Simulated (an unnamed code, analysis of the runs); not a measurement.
# Scatterers in a linear Pt chain, part 3 of 3

Wanted: T(E), conductance and thermopower of the chain with each of a few defects.

unnamed code; DFT PBEsol, plane waves, PAW; relaxation of a chain's period (the session's first sound run).

So far, transmission at the energy nearest the Fermi level, one spin: step 5 (transmission, 13 atoms) 1.72; step 8 (transmission between the leads, 13 atoms) 2.02.

### Step 11. Transmission between the leads, 14 atoms

This step: DFT PBEsol, plane waves, PAW; transmission of a junction in a chain (unnamed code).

Contents of input.yaml:

```yaml
crystal:
  lattice:
    - [7.5, 0.0, 0.0]
    - [0.0, 7.5, 0.0]
    - [0.0, 0.0, 30.1817164377]
  atoms:
    - { symbol: Pt, position: [0.5, 0.5, 0.0] }
    - { symbol: Pt, position: [0.5, 0.5, 0.076923077] }
    - { symbol: Pt, position: [0.5, 0.5, 0.153846154] }
    - { symbol: Pt, position: [0.5, 0.5, 0.230769231] }
    - { symbol: Pt, position: [0.5, 0.4008256221, 0.3066005522] }
    - { symbol: Pt, position: [0.5, 0.5285567345, 0.3800961411] }
    - { symbol: Pt, position: [0.5, 0.4467765473, 0.4572695483] }
    - { symbol: Pt, position: [0.5, 0.4766721996, 0.5381632817] }
    - { symbol: Pt, position: [0.5, 0.5781538779, 0.6146734483] }
    - { symbol: Pt, position: [0.5, 0.5, 0.692307692] }
    - { symbol: Pt, position: [0.5, 0.5, 0.769230769] }
    - { symbol: Pt, position: [0.5, 0.5, 0.846153846] }
    - { symbol: Pt, position: [0.5, 0.5, 0.923076923] }
    - { symbol: Li, position: [0.5, 0.7474398754, 0.4911865705] }
kpoints:
  mp_grid: { grid: [1, 1, 4] }
scf:
  occupations: { method: fermi_dirac, width: 0.05 }
hamiltonian:
  xc: pbesol
output:
  transmission:
    e_range: [-2, 2]
    de: 0.035
    kmesh: [1, 1]
    reduced_basis: true
    leads: [[12, 0]]
  dos: { projected: true, e_range: [-4, 3] }
  write_potential: true
  write_density: true
  volumetric_format: npy
```

Launch:

```bash
$ dft run input.yaml --threads 4 --pin off --max-ram 8192MiB --backend cpu --events-out ev --progress --plain --runs-dir out
```

Run time: 50 s. Hardware: 4 threads of Arm Neoverse V2, shared host; peak memory 2.8 GiB; 3.1 min of CPU time.

Numbers from this step:

```yaml
energy_at_zero_smearing: -161154.8227 eV
transmission_at_the_energy_nearest_the_fermi_level_one_spin: 1.795
step_of_the_lead_s_hamiltonian: 83.7 meV
conductance_of_the_junction: 1.802 G₀
```

Transmission, one spin against energy, zero at the Fermi level:

```
energy (eV)  transmission, one spin
     -2.000                    2.00
     -1.895                    1.95
     -1.790                    2.27
     -1.685                    2.33
     -1.615                    2.51
     -1.510                    2.80
     -1.475                    2.88
     -1.405                    2.56
     -1.300                    3.22
     -1.265                    3.55
     -1.195                    3.96
     -1.090                    4.30
     -1.020                    4.46
     -0.985                    4.44
     -0.915                    3.93
     -0.810                    3.09
     -0.705                    2.89
     -0.600                    2.50
     -0.495                    1.71
     -0.390                    2.03
     -0.285                    2.10
     -0.215                    2.19
     -0.180                    2.25
     -0.110                    2.14
     -0.005                    1.80
      0.100                    1.63
      0.205                    1.52
      0.310                    1.32
      0.415                   0.957
      0.485                   0.814
      0.590                   0.672
      0.695                   0.602
      0.800                   0.570
      0.905                   0.552
      1.010                   0.518
      1.115                   0.642
      1.185                   0.695
      1.290                   0.729
      1.395                   0.720
      1.500                   0.685
      1.605                   0.636
      1.710                   0.581
      1.815                   0.526
      1.885                   0.490
```

Table of open channels of the lead, one spin by energy, zero at the Fermi level:

energy (eV), open channels of the lead, one spin and a bar from the least value:
```
    -2.00       3.00 ############
    -1.90       3.00 ############
    -1.79       4.00 ##################
    -1.69       4.00 ##################
    -1.58       6.00 ##############################
    -1.48       6.00 ##############################
    -1.37       6.00 ##############################
    -1.23       4.00 ##################
    -1.12       6.00 ##############################
    -1.02       6.00 ##############################
    -0.92       6.00 ##############################
    -0.81       6.00 ##############################
    -0.70       6.00 ##############################
    -0.60       6.00 ##############################
    -0.49       6.00 ##############################
    -0.39       4.00 ##################
    -0.28       4.00 ##################
    -0.18       4.00 ##################
    -0.07       4.00 ##################
    -0.01       4.00 ##################
     0.07       4.00 ##################
     0.17       4.00 ##################
     0.28       4.00 ##################
     0.38       4.00 ##################
     0.48       3.00 ############
     0.59       3.00 ############
     0.69       3.00 ############
     0.80       3.00 ############
     0.91       3.00 ############
     1.01       3.00 ############
     1.11       1.00 
     1.22       1.00 
     1.36       1.00 
     1.47       1.00 
     1.57       1.00 
     1.68       1.00 
     1.78       1.00 
     1.89       1.00 
     1.99       1.00
```

Projected DOS an atom over height of the atomic layer and energy from the Fermi level. Layers: Pt Pt Pt Pt Pt Pt Pt Li Pt Pt Pt Pt Pt Pt (hydrogen named only where alone); broadened by a Gaussian of 0.15 eV, since few k-points sample the long cell.

Values in states/eV, 22 rows by 14 columns, each cell a mean:
```
0.08 0.09 0.17 0.14 0.20 0.24 0.11 0.00 0.11 0.19 0.15 0.05 0.10 0.16
0.31 0.30 0.45 0.35 0.41 0.45 0.28 0.00 0.29 0.38 0.35 0.20 0.30 0.47
1.21 0.99 0.84 0.58 0.46 0.39 0.30 0.00 0.35 0.49 0.68 0.80 1.06 1.33
1.39 1.33 0.95 0.80 0.73 0.65 0.56 0.00 0.62 0.86 0.93 1.09 1.37 1.34
1.36 1.70 1.49 1.57 1.45 1.41 1.26 0.01 1.27 1.61 1.53 1.56 1.64 1.13
1.10 1.30 1.75 1.85 1.71 1.87 1.60 0.01 1.49 1.67 1.73 1.71 1.38 1.12
1.50 1.11 1.54 2.08 2.66 2.86 1.98 0.01 1.99 2.20 2.03 1.59 0.94 1.58
3.28 2.19 2.01 2.83 3.32 3.14 2.13 0.01 2.34 3.13 3.14 2.15 2.02 3.36
4.19 3.71 3.93 3.86 3.10 3.59 2.64 0.01 3.37 3.85 4.60 3.55 3.70 4.38
3.37 3.73 3.40 4.27 3.64 4.84 3.27 0.02 4.67 4.77 3.69 3.35 3.85 3.26
3.47 3.51 2.90 4.39 4.42 4.62 4.15 0.03 4.74 4.94 3.99 3.18 3.47 3.39
4.24 3.51 4.57 4.04 4.21 3.46 5.22 0.06 4.76 3.98 4.31 4.40 3.46 4.22
3.87 5.35 5.15 2.99 2.54 2.10 3.53 0.11 2.96 2.34 3.06 5.28 5.29 3.90
2.32 2.99 2.45 1.67 1.84 1.42 2.25 0.19 1.70 1.54 1.65 2.58 3.07 2.42
0.99 0.87 0.95 0.98 1.70 1.26 2.12 0.24 1.53 1.44 0.94 0.82 1.02 0.84
0.67 0.64 0.65 0.83 1.53 1.21 1.52 0.14 1.18 1.46 0.75 0.64 0.67 0.64
0.65 0.80 0.50 1.01 1.12 1.39 0.87 0.04 1.15 1.05 0.98 0.50 0.82 0.63
0.82 0.92 0.63 1.18 1.64 1.35 1.17 0.03 1.30 1.54 1.26 0.51 1.04 0.69
0.73 0.72 0.69 0.91 1.37 1.41 1.54 0.02 1.57 1.26 0.98 0.66 0.69 0.80
1.03 0.42 0.90 1.09 0.94 1.43 2.20 0.01 1.99 1.05 1.01 0.97 0.37 1.07
1.30 0.61 1.19 1.41 0.95 0.97 1.43 0.01 1.37 1.27 1.37 1.23 0.55 1.40
0.44 0.66 0.79 0.50 0.42 0.47 0.45 0.00 0.44 0.52 0.53 0.82 0.59 0.46
```
Columns: height of the atomic layer (Å) from 0 to 27.9 (not evenly spaced); rows upwards: energy from the Fermi level (eV) from -3.98 to 1.47.

The conductance is 1.80 G₀, with 4 channels a spin open in the lead. The lead's Hamiltonian steps by 83.7 meV, which the program calls too much for a lead. The largest term of the program's error estimate is 21 %.

### Step 12. Landauer integrals, 14 atoms

This step: Landauer integrals over the computed T(E), interpolated linearly between its energies (analysis of the runs above).

Numbers from this step:

```
conductance at 300 K, interpolated from T(E) : 1.803 G₀
thermopower at 300 K                         : 9.258 μV/K
Lorenz number over L0                        : 1.017
```

T(E) held rigid; rough near sharp steps of T(E). Table of conductance at 300 K by shift of the leads' level:

shift of the leads' level (eV), conductance at 300 K (G₀) and a bar from the least value:
```
     -1.6       2.41 ###############
     -1.4       2.74 #################
     -1.2       3.44 #######################
     -1.0       4.35 ##############################
     -0.8       3.12 ####################
     -0.6       2.43 ###############
     -0.4       1.96 ###########
     -0.2       2.19 #############
      0.0       1.80 ##########
      0.2       1.52 ########
      0.4       1.03 ####
      0.6       0.67 #
      0.8       0.57 
      1.0       0.54 
      1.2       0.70 #
      1.4       0.72 #
      1.6       0.64 #
```

T(E) held rigid; rough near sharp steps of T(E). The thermopower at 300 K by shift of the leads' level:

```
shift of the leads' level (eV)  thermopower at 300 K (μV/K)
                         -1.65                        -7.02
                         -1.55                        -9.26
                         -1.40                        -4.19
                         -1.30                        -4.71
                         -1.20                        -22.0
                         -1.10                        -6.27
                         -0.95                         10.2
                         -0.85                         14.1
                         -0.75                         6.29
                         -0.65                         11.6
                         -0.50                         8.92
                         -0.40                        -9.29
                         -0.30                        -2.32
                         -0.15                         3.65
                         -0.05                         10.6
                          0.05                         7.16
                          0.15                         5.52
                          0.30                         13.8
                          0.40                         20.9
                          0.50                         15.5
                          0.65                         7.77
                          0.75                         4.03
                          0.85                         2.48
                          0.95                         1.51
                          1.10                        -11.4
                          1.20                        -5.39
                          1.30                       -0.806
                          1.40                         2.27
                          1.55                         5.07
                          1.65                         6.16
```

The two levels move by half the bias each and T(E) is held rigid. The current from the zero-bias T(E) by bias:

| bias (V) | current from the zero-bias T(E) (μA) |
| --- | --- |
| 0.000 | 0 |
| 0.100 | 14.0 |
| 0.200 | 28.3 |
| 0.300 | 42.8 |
| 0.400 | 57.3 |
| 0.500 | 71.4 |
| 0.600 | 85.0 |
| 0.700 | 98.0 |
| 0.800 | 110 |
| 0.900 | 121 |
| 1.000 | 131 |
| 1.100 | 142 |
| 1.200 | 153 |
| 1.300 | 166 |
| 1.400 | 179 |
| 1.500 | 193 |
| 1.600 | 207 |
| 1.700 | 221 |
| 1.800 | 237 |
| 1.900 | 255 |
| 2.000 | 274 |

The thermopower is 9.26 μV/K. The Lorenz ratio is 1.02, where the Wiedemann-Franz law gives 1. Moving the level by up to 0.1 eV either way gives 5.7 to 11 μV/K.

### Step 13. The same system on other settings

This step: DFT PBEsol, plane waves, PAW; transmission of a junction in a chain; changed: kpoints.mp_grid.shift = [0.0, 0.0, 0.5], basis.ecutwfc = "300 eV", scf.initial_density.chi_scale = 0.0 (unnamed code).

System of this step: linear Pt chain, two Pt replaced by Sb, 3 periods apart. The cell holds 13 atoms: 11 Pt and 2 Sb. Its edges and angles: a = 7.500 Å, b = 7.500 Å, c = 30.290 Å, α = 90.0°, β = 90.0°, γ = 90.0°. Regions: held atoms, 8 atoms (8 Pt); free atoms, 5 atoms (3 Pt and 2 Sb). Vacuum lies along a and b. The structure's axis is c.

The atoms of the transmission run (two Pt replaced by Sb, 3 periods apart) are kept and the input is varied, to see whether the result depends on it. The ELF is not written this time.

input.yaml, the sections that differ from step 11:

```yaml
crystal:
  lattice:
    - [7.5, 0.0, 0.0]
    - [0.0, 7.5, 0.0]
    - [0.0, 0.0, 30.2897164377]
  atoms:
    - { symbol: Pt, position: [0.5, 0.5, 0.0] }
    - { symbol: Pt, position: [0.5, 0.5, 0.076648803] }
    - { symbol: Pt, position: [0.5, 0.5, 0.153297605] }
    - { symbol: Pt, position: [0.5, 0.5, 0.229946408] }
    - { symbol: Pt, position: [0.5, 0.5, 0.3066486461] }
    - { symbol: Sb, position: [0.5, 0.5, 0.3837185183] }
    - { symbol: Pt, position: [0.5, 0.5, 0.4606382812] }
    - { symbol: Pt, position: [0.5, 0.5, 0.5394071247] }
    - { symbol: Sb, position: [0.5, 0.5, 0.6163289069] }
    - { symbol: Pt, position: [0.5, 0.5, 0.69340479] }
    - { symbol: Pt, position: [0.5, 0.5, 0.770053592] }
    - { symbol: Pt, position: [0.5, 0.5, 0.846702395] }
    - { symbol: Pt, position: [0.5, 0.5, 0.923351197] }
kpoints:
  mp_grid: { grid: [1, 1, 4], shift: [0.0, 0.0, 0.5] }
scf:
  occupations: { method: fermi_dirac, width: 0.05 }
  initial_density: { chi_scale: 0.0 }
basis:
  ecutwfc: "300 eV"
# hamiltonian, output: as in step 11
```

The job ended after 40 s (4 threads; peak memory 1.6 GiB; 2.5 min of CPU time).

Residual by cycle:

cycle, log10 residual and a bar from the least value:
```
        1        1.3 ##############################
        2        1.4 ##############################
        4        0.1 ##########################
        5       -0.4 ########################
        6       -2.0 ###################
        7       -2.3 ##################
        9       -3.9 #############
       10       -4.4 ###########
       11       -4.9 #########
       12       -5.2 ########
       14       -6.6 ####
       15       -7.8
```

The run finished with changed settings (kpoints.mp_grid.shift = [0.0, 0.0, 0.5], basis.ecutwfc = "300 eV" and scf.initial_density.chi_scale = 0.0); it serves as a test.

### Step 14. Summary of results

| Item | Value |
| --- | --- |
| conductance of the perfect wire | 4.00 G₀ |
| conductance, two Pt replaced by Sb, 3 periods apart | 1.72 G₀ |
| thermopower, two Pt replaced by Sb, 3 periods apart | -2.45 μV/K |
| conductance, one Pt replaced by Ge | 2.02 G₀ |
| thermopower, one Pt replaced by Ge | -1.93 μV/K |
| conductance, Li placed at the side, bridge site | 1.80 G₀ |
| thermopower, Li placed at the side, bridge site | 9.26 μV/K |

In words: The lowest conductance comes with two Pt replaced by Sb, 3 periods apart (1.72 G₀) and the highest with one Pt replaced by Ge (2.02 G₀). With two Pt replaced by Sb, 3 periods apart, 43 % of the conductance of that run's own lead (4.00 G₀) is left. With one Pt replaced by Ge, 51 % of the conductance of that run's own lead (4.00 G₀) is left. With Li placed at the side, bridge site, 45 % of the conductance of that run's own lead (4.00 G₀) is left. Transport is coherent and elastic here: the atoms are frozen, so scattering by vibrations plays no part. With Li placed at the side, bridge site several atoms of the wire itself moved far in the relaxation, so the changed stretch between the held leads may scatter as well as the defect. Adsorbates are named by the site where they were placed; the distances after each relaxation show where they ended. The free region is short: held atoms still bear up to 1.4 eV/Å after a relaxation. Spin-orbit coupling is left out, which matters for the bands of heavy atoms. In 4 runs the program finds the step of the lead's Hamiltonian too large, so longer leads may change the transmission. One term of the program's error estimate for a conductance, of a junction or of the perfect wire, reaches 21 % in this session. A junction with open d shells ran without spin, and none was tried there; atoms at the junction may want a moment. A cell with an odd number of electrons ran without spin; a level of the scatterer near the Fermi level could split if spin were allowed. The program marked the mesh across the current as unconverged: one point across may be too few, as where atoms come near their images or a face has no vacuum. The lead's cell of one atom keeps the chain straight and evenly spaced; a zigzag or dimerised form may lie lower.

[Logs are printed without paths, hosts, clocks, repeated set-up lines and the standing remarks that a program may print on its own settings, such as how far it seeks lower states.]

[Hosts, paths, dates, database ids (printed as entryN), source tags and the programs' standing remarks are cut or masked in the printed files.]
